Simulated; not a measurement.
Sn wire along [110], 6 atoms a period, H-terminated: electronic bands.

Computed with an electronic-structure code: DFT PBE, plane waves, PAW; relaxation at a fixed period. Settings: stretch 0.96, cutoff 420 eV, 1×1×14 k-mesh, Fermi-Dirac occupations, smearing width 0.05 eV, PAW set soft 2. Values taken over the cell's volume include its vacuum. The program's warnings: stress SCF threshold loose.

The electronic bands at the labelled points (eV, zero at the Fermi level):

```csv
point,band 43,band 44,band 45,band 46,band 47,band 48,band 49,band 50
Γ,-2.18,-1.69,-1.19,-0.81,0.81,1.04,1.22,2.05
halfway,-2.80,-2.51,-2.29,-2.14,1.53,1.83,2.00,2.47
Z,-3.35,-3.06,-2.49,-2.41,1.30,1.59,2.00,2.08
```

**Question.** Read off the main features.

The path shows a direct gap of 1.62 eV (valence top at Γ, conduction bottom at Γ). The 92 valence electrons fill 46 bands exactly, which allows a gap.

Cost of the run (relaxation of atoms and bands, PBE, Sn3H4, 14 atoms, k-mesh 1×1×14, cutoff 420 eV): 83 s of wall time on 4 threads of Intel Xeon Platinum 8259CL at 2.50GHz (Skylake/Cascade Lake), shared host.

[Logs are printed without paths, hosts, clocks, repeated set-up lines and the standing remarks that a program may print on its own settings, such as how far it seeks lower states.]

[Hosts, paths, dates, database ids (printed as entryN), source tags and the programs' standing remarks are cut or masked in the printed files.]
